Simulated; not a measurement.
Records of electronic-structure calculations.

Sc(0001) + 4 layers Zr(0001) / 4.0 Å vacuum / Sc(0001) under bias. The cell holds 24 atoms: 20 Sc and 4 Zr. Its edges and angles: a = 3.309 Å, b = 3.309 Å, c = 75.323 Å, α = 90.0°, β = 90.0°, γ = 120.0°. It derives from Sc and Zr. Regions: left lead, 14 atoms (10 Sc and 4 Zr); right lead, 10 atoms (10 Sc). Vacuum lies along c. The calculation used plane-wave DFT, PBE, PAW files; density and current solved under bias between two reservoirs (Landauer), atoms on ideal sites; PAW set soft_1 (and 1 further level or step), with cutoff 420 eV, 7×7×1 k-mesh, Fermi-Dirac occupations, smearing width 0.1 eV, lead face Sc(0001), overlayer Zr(0001), overlayer layers 4, gap 4 A, plane to plane, PAW set soft 1 in one of its runs. The conductance at 0 V is 1.5e14 S/m², the current density at -1 V is -4.51e13 A/m² and the current density at -0.5 V is -2.45e13 A/m². The current density at 0.5 V is 2.76e13 A/m². The current density at 1 V is 5.55e13 A/m². The voltage drop at 1 V is 0.889 V. It took 1 run, 37 min in all on 4 threads of Arm Neoverse V1, shared host (the runs of this entry). The junction passes 5.6e13 A/m² at 1 V and has a conductance of 1.5e14 S/m² at 0 V. With 0.18 G0 per surface cell the junction lies between tunnelling and contact. The program's warnings: xc potential rough in thin density.

[Hosts, paths, dates, database ids (printed as entryN), source tags and the programs' standing remarks are cut or masked in the printed files.]
